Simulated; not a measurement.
Records of electronic-structure calculations.

```json
{"subject": "The stack of 2H-MoTe2 under 1T-PtS2, shifted by a third of the diagonal between two gates", "lattice_ang": [[3.5218, -0.0, 0.0], [-1.7609, 3.05, -0.0], [0.0, 0.0, 48.0344]], "atoms": [["Te", 0.3333, 0.6667, 0.4049], ["Mo", 1.0, 1.0, 0.4426], ["Te", 0.3333, 0.6667, 0.4803], ["S", 1.0, 1.0, 0.5429], ["Pt", 0.3333, 0.6667, 0.5689], ["S", 0.6667, 0.3333, 0.5951]], "method": "plane-wave DFT, PBE-D3(BJ), built-in PAW (and 2 further levels or steps)", "program": "unnamed code", "settings_of_one_run": "cutoff 420 eV, 48×48×1 k-mesh, Fermi-Dirac occupations, smearing width 0.02585 eV, 2 layers, stack of 2H-MoTe2 under 1T-PtS2, shifted by a third of the diagonal, gates two, alike, added electrons 0, PAW set soft 2, distance from the layer to a gate 4 Å", "cost": "13 runs, 47 min in all on 4 threads of Arm Neoverse V2, shared host (the runs of this entry)", "notes": "The program’s warnings: xc potential rough in thin density. Spin-orbit coupling is left out, which matters for the bands of elements this heavy.", "results": {"gap_with_uncharged_gates": "0.662 eV", "gate_voltage_at_11x1e13_holes_per_cm2": "-3.52 V", "gate_voltage_at_6x1e13_electrons_per_cm2": "+2.01 V", "total_capacitance_near_9x1e13_holes_per_cm2": "5.61 µF/cm²"}}
```

[Logs are printed without paths, hosts, clocks, repeated set-up lines and the standing remarks that a program may print on its own settings, such as how far it seeks lower states.]

[Hosts, paths, dates, database ids (printed as entryN), source tags and the programs' standing remarks are cut or masked in the printed files.]

[Maps of the electrostatic potential energy from the program leave out the sawtooth potential of an applied field or a dipole correction, so their vacuum need not be flat; planar profiles and work functions include it.]
